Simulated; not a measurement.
Computed results, one entry a study.

**Surface bands of Ge(111)-(1x1)-H, top site, H below**

The cell holds 12 atoms: 2 H and 10 Ge. Its edges and angles: a = 4.002 Å, b = 4.002 Å, c = 34.898 Å, α = 90.0°, β = 90.0°, γ = 120.0°. Vacuum lies along c.

```xyz
12
Lattice="4.0022 0.0000 0.0000 -2.0011 3.4660 0.0000 0.0000 0.0000 34.8982" Properties=species:S:1:pos:R:3
H     0.0000    0.0000    8.9430
Ge    0.0000    0.0000   10.5000
Ge    2.0011    1.1553   11.3170
Ge    2.0011    1.1553   13.7678
Ge    0.0000    2.3107   14.5848
Ge    0.0000    2.3107   17.0728
Ge    0.0000    0.0000   17.9283
Ge    0.0000    0.0000   20.4132
Ge    2.0011    1.1553   21.2679
Ge    2.0011    1.1553   23.7439
Ge    0.0000    2.3107   24.5565
H     0.0000    2.3107   26.1140
```

| Property | Result |
| --- | --- |
| method | plane-wave DFT, PBE, built-in PAW (and 2 further levels or steps) |
| program | unnamed code |
| settings of one run | cutoff 420 eV, 12×12×1 k-mesh, smearing width 0.05 eV, surface Ge(111)-(1x1)-H, top site, H below, PAW set soft 2 |
| cost | 5 runs, 34 min in all on 4 threads of Arm Neoverse V1, shared host (the runs of this entry) |
| notes | The program’s warnings: xc potential rough in thin density. Semilocal functionals give gaps that are too small, and confinement in a thin slab widens them. The in-plane lattice is held at a typed value, so part of the relaxation answers the strain against the functional’s own lattice constant. Image-potential states are missing at this level, since the potential falls off too fast in the vacuum. |
| ionisation energy, upper face, without spin-orbit coupling | 4.27 eV |
| electron affinity, upper face, without spin-orbit coupling | 3.87 eV |
| ionisation energy, upper face, with spin-orbit coupling | 4.17 eV |
| electron affinity, upper face, with spin-orbit coupling | 3.87 eV |
| gap without spin-orbit coupling | 0.399 eV |
| gap with spin-orbit coupling | 0.304 eV |
| largest split over 2k that stays linear in k | 0.0567 eV Å |

No level at the symmetry points, from 3 eV under the Fermi level to 2.2 eV over it, passes the bound for weight on the outer layers. Spin-orbit coupling changes the gap from 0.40 to 0.30 eV.

[Logs are printed without paths, hosts, clocks, repeated set-up lines and the standing remarks that a program may print on its own settings, such as how far it seeks lower states.]

[Hosts, paths, dates, database ids (printed as entryN), source tags and the programs' standing remarks are cut or masked in the printed files.]

[Maps of the electrostatic potential energy from the program leave out the sawtooth potential of an applied field or a dipole correction, so their vacuum need not be flat; planar profiles and work functions include it.]
